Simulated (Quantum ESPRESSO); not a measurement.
# SnO2(110), rutile: a series in the number of trilayers, part 2 of 3

Aim: how the results for SnO2(110), rutile change with the number of trilayers.

Quantum ESPRESSO 7.5; plane-wave DFT, PBE, GBRV ultrasoft pseudopotentials.

So far. Step 11 (Electrostatic potential, 2 trilayers): The slope in the vacuum is 0.100 eV/Å for an applied 0.10 V/Å, as it should be.

**13. Relaxation with pw.x, 3 trilayers**

System of this step: SnO2(110), rutile, 3 trilayers. The cell holds 18 atoms: 12 O and 6 Sn. Cell: a = 3.234 Å, b = 6.801 Å, c = 25.370 Å, α = 90.0°, β = 90.0°, γ = 90.0°. It derives from SnO2. Vacuum lies along c.

m1.relax.in reads:

```
&control
  prefix = 'm1.relax'
  outdir = './out'
  pseudo_dir = './pseudo'
  nstep = 90
  forc_conv_thr = 6e-05
  calculation = 'relax'
  etot_conv_thr = 1e-07
/
&system
  ibrav = 0
  nat = 18
  ntyp = 2
  ecutwfc = 40
  ecutrho = 200
  occupations = 'fixed'
/
&electrons
  conv_thr = 1e-10
  mixing_beta = 0.4
  electron_maxstep = 120
/
&ions
/
ATOMIC_SPECIES
  O   15.9990  o_pbe_v1.2.uspp.F.UPF
  Sn  118.7100  sn_pbe_v1.4.uspp.F.UPF
CELL_PARAMETERS angstrom
  3.23390932600000 0.00000000000000 0.00000000000000
  0.00000000000000 6.80079986300000 0.00000000000000
  0.00000000000000 0.00000000000000 25.36958714695541
ATOMIC_POSITIONS crystal
  O   0.000000000000 0.500000000000 0.313960107158
  Sn  0.000000000000 0.000000000000 0.365965495071
  Sn  0.500000000000 0.500000000000 0.365965495071
  O   0.500000000000 0.806000000000 0.365965495071
  O   0.500000000000 0.194000000000 0.365965495071
  O   0.000000000000 0.500000000000 0.417970882983
  O   0.000000000000 0.000000000000 0.447994612087
  Sn  0.000000000000 0.500000000000 0.500000000000
  Sn  0.500000000000 0.000000000000 0.500000000000
  O   0.500000000000 0.306000000000 0.500000000000
  O   0.500000000000 0.694000000000 0.500000000000
  O   0.000000000000 0.000000000000 0.552005387913
  O   0.000000000000 0.500000000000 0.582029117017
  Sn  0.000000000000 0.000000000000 0.634034504929
  Sn  0.500000000000 0.500000000000 0.634034504929
  O   0.500000000000 0.806000000000 0.634034504929
  O   0.500000000000 0.194000000000 0.634034504929
  O   0.000000000000 0.500000000000 0.686039892842
K_POINTS automatic
  4 4 1 0 0 0
```

Launch:

```sh
OMP_NUM_THREADS=1 mpirun -n 8 pw.x -nk 1 -in m1.relax.in > m1.relax.out
```

It took 16 min on 8 MPI ranks of Arm Neoverse V2, shared host; peak memory 1.6 GiB.

Relaxation path:

| step | energy less that of the first step (eV) | largest force (eV/Å) |
| --- | --- | --- |
| 1 | 0.0000 | 2.3670 |
| 2 | -0.4957 | 1.2247 |
| 3 | -0.7192 | 0.6433 |
| 4 | -0.7687 | 0.4641 |
| 5 | -0.8046 | 0.3301 |
| 6 | -0.8305 | 0.2791 |
| 7 | -0.8438 | 0.3277 |
| 8 | -0.8602 | 0.3492 |
| 9 | -0.8832 | 0.3025 |
| 10 | -0.9032 | 0.1319 |
| 11 | -0.9052 | 0.0561 |
| 12 | -0.9057 | 0.0126 |
| 13 | -0.9057 | 0.0059 |
| 14 | -0.9057 | 0.0046 |
| 15 | -0.9057 | 0.0050 |
| 16 | -0.9057 | 0.0068 |
| 17 | -0.9057 | 0.0045 |
| 18 | -0.9057 | 0.0013 |

The atoms that moved most (Å):

| atom | dx | dy | dz | length |
| --- | --- | --- | --- | --- |
| O5 | 0.000 | -0.060 | -0.210 | 0.218 |
| O4 | 0.000 | 0.060 | -0.210 | 0.218 |
| O17 | 0.000 | -0.060 | 0.210 | 0.218 |
| O16 | 0.000 | 0.060 | 0.210 | 0.218 |
| Sn3 | 0.000 | 0.000 | -0.160 | 0.160 |
| Sn15 | 0.000 | 0.000 | 0.160 | 0.160 |
| Sn2 | 0.000 | 0.000 | 0.056 | 0.056 |
| Sn14 | 0.000 | 0.000 | -0.056 | 0.056 |

The relaxation lowers the energy by 50 meV an atom.

Numbers from this step:

- free energy: -18275.1913 eV
- valence top, on the run's zero: -0.5518 eV

**14. Ground state, 3 trilayers**

m1.f0.in reads:

```
&control
  prefix = 'm1.f0'
  outdir = './out'
  pseudo_dir = './pseudo'
  calculation = 'scf'
  tprnfor = .true.
  tefield = .true.
  dipfield = .true.
/
&system
  ibrav = 0
  nat = 18
  ntyp = 2
  ecutwfc = 40
  ecutrho = 200
  occupations = 'fixed'
  edir = 3
  emaxpos = 0.97
  eopreg = 0.04
  eamp = 0.0
  nbnd = 82
/
&electrons
  conv_thr = 1e-09
  mixing_beta = 0.4
  electron_maxstep = 120
  mixing_mode = 'plain'
/
ATOMIC_SPECIES
  O   15.9990  o_pbe_v1.2.uspp.F.UPF
  Sn  118.7100  sn_pbe_v1.4.uspp.F.UPF
CELL_PARAMETERS angstrom
  3.23390932600000 0.00000000000000 0.00000000000000
  0.00000000000000 6.80079986300000 0.00000000000000
  0.00000000000000 0.00000000000000 25.36958714695541
ATOMIC_POSITIONS crystal
  O   0.000000000000 0.500000000000 0.312624241900
  Sn  0.000000000000 0.000000000000 0.368170689400
  Sn  0.500000000000 0.500000000000 0.359653867300
  O   0.500000000000 0.814853205900 0.357705399800
  O   0.500000000000 0.185146794100 0.357705399800
  O   0.000000000000 0.500000000000 0.417582423100
  O   0.000000000000 0.000000000000 0.447877471700
  Sn  0.000000000000 0.500000000000 0.500000000000
  Sn  0.500000000000 0.000000000000 0.500000000000
  O   0.500000000000 0.301906017900 0.500000000000
  O   0.500000000000 0.698093982100 0.500000000000
  O   0.000000000000 0.000000000000 0.552122528300
  O   0.000000000000 0.500000000000 0.582417576900
  Sn  0.000000000000 0.000000000000 0.631829310600
  Sn  0.500000000000 0.500000000000 0.640346132700
  O   0.500000000000 0.814853205900 0.642294600200
  O   0.500000000000 0.185146794100 0.642294600200
  O   0.000000000000 0.500000000000 0.687375758100
K_POINTS automatic
  4 4 1 0 0 0
```

Launch:

```sh
OMP_NUM_THREADS=1 mpirun -n 8 pw.x -nk 1 -in m1.f0.in > m1.f0.out
```

Run time: 76 s. Hardware: 8 MPI ranks; peak memory 1.2 GiB; 10 min of CPU time.

Numbers from this step:

```
dipole along the normal              : 0 e·Å
conduction bottom, on the run's zero : 0.1703 eV
gap by band count                    : 0.7221 eV
```

**15. Self-consistent run, 3 trilayers: field 0.1 V/Å**

m1.f1.in, as its differences from the input of step 14:

```diff
@@ -1,3 +1,3 @@
 &control
-  prefix = 'm1.f0'
+  prefix = 'm1.f1'
   outdir = './out'
@@ -19,3 +19,3 @@
   eopreg = 0.04
-  eamp = 0.0
+  eamp = 0.00194469
   nbnd = 82
@@ -27,2 +27,3 @@
   mixing_mode = 'plain'
+  startingpot = 'file'
 /
```

Launch:

```sh
cp -r out/m1.f0.save out/m1.f1.save
OMP_NUM_THREADS=1 mpirun -n 8 pw.x -nk 1 -in m1.f1.in > m1.f1.out
```

Elapsed: 60 s, on 8 MPI ranks; peak memory 1.1 GiB.

This step gave:

```
free energy                          : -18275.1965 eV
dipole along the normal              : 0.1045 e·Å
valence top, on the run's zero       : -0.4577 eV
conduction bottom, on the run's zero : 0.1811 eV
gap by band count                    : 0.6387 eV
```

**16. Relaxing the ions, 3 trilayers: field 0.1 V/Å**

m1.r1.in, as its differences from the input of step 15:

```diff
@@ -1,9 +1,11 @@
 &control
-  prefix = 'm1.f1'
+  prefix = 'm1.r1'
   outdir = './out'
   pseudo_dir = './pseudo'
-  calculation = 'scf'
-  tprnfor = .true.
+  nstep = 90
+  forc_conv_thr = 6e-05
+  calculation = 'relax'
   tefield = .true.
   dipfield = .true.
+  etot_conv_thr = 1e-07
 /
@@ -20,10 +22,9 @@
   eamp = 0.00194469
-  nbnd = 82
 /
 &electrons
-  conv_thr = 1e-09
+  conv_thr = 1e-10
   mixing_beta = 0.4
   electron_maxstep = 120
-  mixing_mode = 'plain'
-  startingpot = 'file'
+/
+&ions
 /
```

Launch:

```sh
OMP_NUM_THREADS=1 mpirun -n 8 pw.x -nk 1 -in m1.r1.in > m1.r1.out
```

It took 13 min on 8 MPI ranks; peak memory 1.5 GiB; 1.7 h of CPU time.

Hardly anything moved in the relaxation; the energy changed by under 0.2 meV an atom.

Numbers from this step:

- free energy: -18275.1973 eV
- dipole along the normal: 0.1202 e·Å
- valence top, on the run's zero: -0.5113 eV

**17. Relaxing the ions, 4 trilayers**

System of this step: SnO2(110), rutile, 4 trilayers. The cell holds 24 atoms: 16 O and 8 Sn. Its edges and angles: a = 3.234 Å, b = 6.801 Å, c = 28.770 Å, α = 90.0°, β = 90.0°, γ = 90.0°. It derives from SnO2. Vacuum lies along c.

m2.relax.in reads:

```
&control
  prefix = 'm2.relax'
  outdir = './out'
  pseudo_dir = './pseudo'
  nstep = 90
  forc_conv_thr = 6e-05
  calculation = 'relax'
  etot_conv_thr = 1e-07
/
&system
  ibrav = 0
  nat = 24
  ntyp = 2
  ecutwfc = 40
  ecutrho = 200
  occupations = 'fixed'
/
&electrons
  conv_thr = 1e-10
  mixing_beta = 0.4
  electron_maxstep = 120
/
&ions
/
ATOMIC_SPECIES
  O   15.9990  o_pbe_v1.2.uspp.F.UPF
  Sn  118.7100  sn_pbe_v1.4.uspp.F.UPF
CELL_PARAMETERS angstrom
  3.23390932600000 0.00000000000000 0.00000000000000
  0.00000000000000 6.80079986300000 0.00000000000000
  0.00000000000000 0.00000000000000 28.76998720045541
ATOMIC_POSITIONS crystal
  O   0.000000000000 0.500000000000 0.276852340730
  Sn  0.000000000000 0.000000000000 0.322711075792
  Sn  0.500000000000 0.500000000000 0.322711075792
  O   0.500000000000 0.806000000000 0.322711075792
  O   0.500000000000 0.194000000000 0.322711075792
  O   0.000000000000 0.500000000000 0.368569810854
  O   0.000000000000 0.000000000000 0.395044956869
  Sn  0.000000000000 0.500000000000 0.440903691931
  Sn  0.500000000000 0.000000000000 0.440903691931
  O   0.500000000000 0.306000000000 0.440903691931
  O   0.500000000000 0.694000000000 0.440903691931
  O   0.000000000000 0.000000000000 0.486762426992
  O   0.000000000000 0.500000000000 0.513237573008
  Sn  0.000000000000 0.000000000000 0.559096308069
  Sn  0.500000000000 0.500000000000 0.559096308069
  O   0.500000000000 0.806000000000 0.559096308069
  O   0.500000000000 0.194000000000 0.559096308069
  O   0.000000000000 0.500000000000 0.604955043131
  O   0.000000000000 0.000000000000 0.631430189146
  Sn  0.000000000000 0.500000000000 0.677288924208
  Sn  0.500000000000 0.000000000000 0.677288924208
  O   0.500000000000 0.306000000000 0.677288924208
  O   0.500000000000 0.694000000000 0.677288924208
  O   0.000000000000 0.000000000000 0.723147659270
K_POINTS automatic
  4 4 1 0 0 0
```

Launch:

```sh
OMP_NUM_THREADS=1 mpirun -n 8 pw.x -nk 1 -in m2.relax.in > m2.relax.out
```

Elapsed: 39 min, on 8 MPI ranks; peak memory 1.6 GiB.

Relaxation path (22 of 23):

| step | energy less that of the first step (eV) | largest force (eV/Å) |
| --- | --- | --- |
| 1 | 0.0000 | 2.3621 |
| 2 | -0.5029 | 1.2497 |
| 3 | -0.7375 | 0.7663 |
| 4 | -0.8060 | 0.5616 |
| 5 | -0.8718 | 0.3570 |
| 6 | -0.9424 | 0.3383 |
| 7 | -0.9887 | 0.2700 |
| 8 | -1.0041 | 0.2573 |
| 9 | -1.0218 | 0.2276 |
| 10 | -1.0396 | 0.1667 |
| 11 | -1.0508 | 0.2201 |
| 13 | -1.0769 | 0.1699 |
| 14 | -1.0840 | 0.0958 |
| 15 | -1.0862 | 0.0676 |
| 16 | -1.0870 | 0.0574 |
| 17 | -1.0878 | 0.0410 |
| 18 | -1.0884 | 0.0410 |
| 19 | -1.0887 | 0.0292 |
| 20 | -1.0889 | 0.0160 |
| 21 | -1.0889 | 0.0070 |
| 22 | -1.0889 | 0.0027 |
| 23 | -1.0889 | 0.0010 |

The atoms that moved most (Å):

| atom | dx | dy | dz | length |
| --- | --- | --- | --- | --- |
| Sn21 | 0.000 | 0.000 | 0.269 | 0.269 |
| Sn3 | 0.000 | 0.000 | -0.269 | 0.269 |
| O5 | 0.000 | -0.059 | -0.175 | 0.185 |
| O4 | 0.000 | 0.059 | -0.175 | 0.185 |
| O22 | 0.000 | 0.059 | 0.175 | 0.185 |
| O23 | 0.000 | -0.059 | 0.175 | 0.185 |
| Sn14 | 0.000 | 0.000 | 0.144 | 0.144 |
| Sn8 | 0.000 | 0.000 | -0.144 | 0.144 |

The relaxation lowers the energy by 45 meV an atom.

This step gave:

- free energy: -24368.0478 eV
- valence top, on the run's zero: 0.4462 eV

**18. Self-consistent run, 4 trilayers**

m2.f0.in reads:

```
&control
  prefix = 'm2.f0'
  outdir = './out'
  pseudo_dir = './pseudo'
  calculation = 'scf'
  tprnfor = .true.
  tefield = .true.
  dipfield = .true.
/
&system
  ibrav = 0
  nat = 24
  ntyp = 2
  ecutwfc = 40
  ecutrho = 200
  occupations = 'fixed'
  edir = 3
  emaxpos = 0.97
  eopreg = 0.04
  eamp = 0.0
  nbnd = 108
/
&electrons
  conv_thr = 1e-09
  mixing_beta = 0.4
  electron_maxstep = 120
  mixing_mode = 'plain'
/
ATOMIC_SPECIES
  O   15.9990  o_pbe_v1.2.uspp.F.UPF
  Sn  118.7100  sn_pbe_v1.4.uspp.F.UPF
CELL_PARAMETERS angstrom
  3.23390932600000 0.00000000000000 0.00000000000000
  0.00000000000000 6.80079986300000 0.00000000000000
  0.00000000000000 0.00000000000000 28.76998720045541
ATOMIC_POSITIONS crystal
  O   0.000000000000 0.500000000000 0.272078879100
  Sn  0.000000000000 0.000000000000 0.327611842900
  Sn  0.500000000000 0.500000000000 0.313352287900
  O   0.500000000000 0.814731254600 0.316613570600
  O   0.500000000000 0.185268745400 0.316613570600
  O   0.000000000000 0.500000000000 0.364503521400
  O   0.000000000000 0.000000000000 0.397737892700
  Sn  0.000000000000 0.500000000000 0.435905670900
  Sn  0.500000000000 0.000000000000 0.445237970900
  O   0.500000000000 0.304707540000 0.439814755200
  O   0.500000000000 0.695292460000 0.439814755200
  O   0.000000000000 0.000000000000 0.489949670100
  O   0.000000000000 0.500000000000 0.510050329900
  Sn  0.000000000000 0.000000000000 0.564094329100
  Sn  0.500000000000 0.500000000000 0.554762029100
  O   0.500000000000 0.804707540000 0.560185244800
  O   0.500000000000 0.195292460000 0.560185244800
  O   0.000000000000 0.500000000000 0.602262107300
  O   0.000000000000 0.000000000000 0.635496478600
  Sn  0.000000000000 0.500000000000 0.672388157100
  Sn  0.500000000000 0.000000000000 0.686647712100
  O   0.500000000000 0.314731254600 0.683386429400
  O   0.500000000000 0.685268745400 0.683386429400
  O   0.000000000000 0.000000000000 0.727921120900
K_POINTS automatic
  4 4 1 0 0 0
```

Launch:

```sh
OMP_NUM_THREADS=1 mpirun -n 8 pw.x -nk 1 -in m2.f0.in > m2.f0.out
```

Run time: 2.2 min. Hardware: 8 MPI ranks; peak memory 1.1 GiB; 18 min of CPU time.

This step gave:

- dipole along the normal: 0 e·Å
- conduction bottom, on the run's zero: 1.199 eV
- gap by band count: 0.7529 eV

**19. Self-consistent run, 4 trilayers: field 0.1 V/Å**

m2.f1.in, as its differences from the input of step 18:

```diff
@@ -1,3 +1,3 @@
 &control
-  prefix = 'm2.f0'
+  prefix = 'm2.f1'
   outdir = './out'
@@ -19,3 +19,3 @@
   eopreg = 0.04
-  eamp = 0.0
+  eamp = 0.00194469
   nbnd = 108
@@ -27,2 +27,3 @@
   mixing_mode = 'plain'
+  startingpot = 'file'
 /
```

Launch:

```sh
cp -r out/m2.f0.save out/m2.f1.save
OMP_NUM_THREADS=1 mpirun -n 8 pw.x -nk 1 -in m2.f1.in > m2.f1.out
```

Elapsed: 1.8 min, on 8 MPI ranks; peak memory 1.3 GiB.

This step gave:

| Property | Result |
| --- | --- |
| free energy | -24368.0547 eV |
| dipole along the normal | 0.1384 e·Å |
| valence top, on the run's zero | 0.5778 eV |
| conduction bottom, on the run's zero | 1.204 eV |
| gap by band count | 0.6266 eV |

**20. Relaxation with pw.x, 4 trilayers: field 0.1 V/Å**

m2.r1.in, as its differences from the input of step 19:

```diff
@@ -1,9 +1,11 @@
 &control
-  prefix = 'm2.f1'
+  prefix = 'm2.r1'
   outdir = './out'
   pseudo_dir = './pseudo'
-  calculation = 'scf'
-  tprnfor = .true.
+  nstep = 90
+  forc_conv_thr = 6e-05
+  calculation = 'relax'
   tefield = .true.
   dipfield = .true.
+  etot_conv_thr = 1e-07
 /
@@ -20,10 +22,9 @@
   eamp = 0.00194469
-  nbnd = 108
 /
 &electrons
-  conv_thr = 1e-09
+  conv_thr = 1e-10
   mixing_beta = 0.4
   electron_maxstep = 120
-  mixing_mode = 'plain'
-  startingpot = 'file'
+/
+&ions
 /
```

Launch:

```sh
OMP_NUM_THREADS=1 mpirun -n 8 pw.x -nk 1 -in m2.r1.in > m2.r1.out
```

Wall time 14 min (8 MPI ranks); peak memory 1.6 GiB; 1.9 h of CPU time.

Hardly anything moved in the relaxation; the energy changed by under 0.2 meV an atom.

Read from the output:

| Quantity | Value |
| --- | --- |
| free energy | -24368.0557 eV |
| dipole along the normal | 0.1587 e·Å |
| valence top, on the run's zero | 0.4997 eV |

**21. Relaxation with pw.x, 5 trilayers**

System of this step: SnO2(110), rutile, 5 trilayers. The cell holds 30 atoms: 20 O and 10 Sn. Cell: a = 3.234 Å, b = 6.801 Å, c = 32.170 Å, α = 90.0°, β = 90.0°, γ = 90.0°. It derives from SnO2. Vacuum lies along c.

m3.relax.in reads:

```
&control
  prefix = 'm3.relax'
  outdir = './out'
  pseudo_dir = './pseudo'
  nstep = 90
  forc_conv_thr = 6e-05
  calculation = 'relax'
  etot_conv_thr = 1e-07
/
&system
  ibrav = 0
  nat = 30
  ntyp = 2
  ecutwfc = 40
  ecutrho = 200
  occupations = 'fixed'
/
&electrons
  conv_thr = 1e-10
  mixing_beta = 0.4
  electron_maxstep = 120
/
&ions
/
ATOMIC_SPECIES
  O   15.9990  o_pbe_v1.2.uspp.F.UPF
  Sn  118.7100  sn_pbe_v1.4.uspp.F.UPF
CELL_PARAMETERS angstrom
  3.23390932600000 0.00000000000000 0.00000000000000
  0.00000000000000 6.80079986300000 0.00000000000000
  0.00000000000000 0.00000000000000 32.17038725395541
ATOMIC_POSITIONS crystal
  O   0.000000000000 0.500000000000 0.247589133334
  Sn  0.000000000000 0.000000000000 0.288600614182
  Sn  0.500000000000 0.500000000000 0.288600614182
  O   0.500000000000 0.806000000000 0.288600614182
  O   0.500000000000 0.194000000000 0.288600614182
  O   0.000000000000 0.500000000000 0.329612095031
  O   0.000000000000 0.000000000000 0.353288826243
  Sn  0.000000000000 0.500000000000 0.394300307091
[... 18 atom lines left out ...]
  Sn  0.500000000000 0.500000000000 0.711399385818
  O   0.500000000000 0.806000000000 0.711399385818
  O   0.500000000000 0.194000000000 0.711399385818
  O   0.000000000000 0.500000000000 0.752410866666
K_POINTS automatic
  4 4 1 0 0 0
```

Launch:

```sh
OMP_NUM_THREADS=1 mpirun -n 8 pw.x -nk 1 -in m3.relax.in > m3.relax.out
```

Run time: 66 min. Hardware: 8 MPI ranks; peak memory 1.9 GiB.

[end of part 2 of 3]

[Logs are printed without paths, hosts, clocks, repeated set-up lines and the standing remarks that a program may print on its own settings, such as how far it seeks lower states.]

[Hosts, paths, dates, database ids (printed as entryN), source tags and the programs' standing remarks are cut or masked in the printed files.]

[Maps of the electrostatic potential energy from the unnamed code leave out the sawtooth potential of an applied field or a dipole correction, so their vacuum need not be flat; planar profiles and work functions include it.]
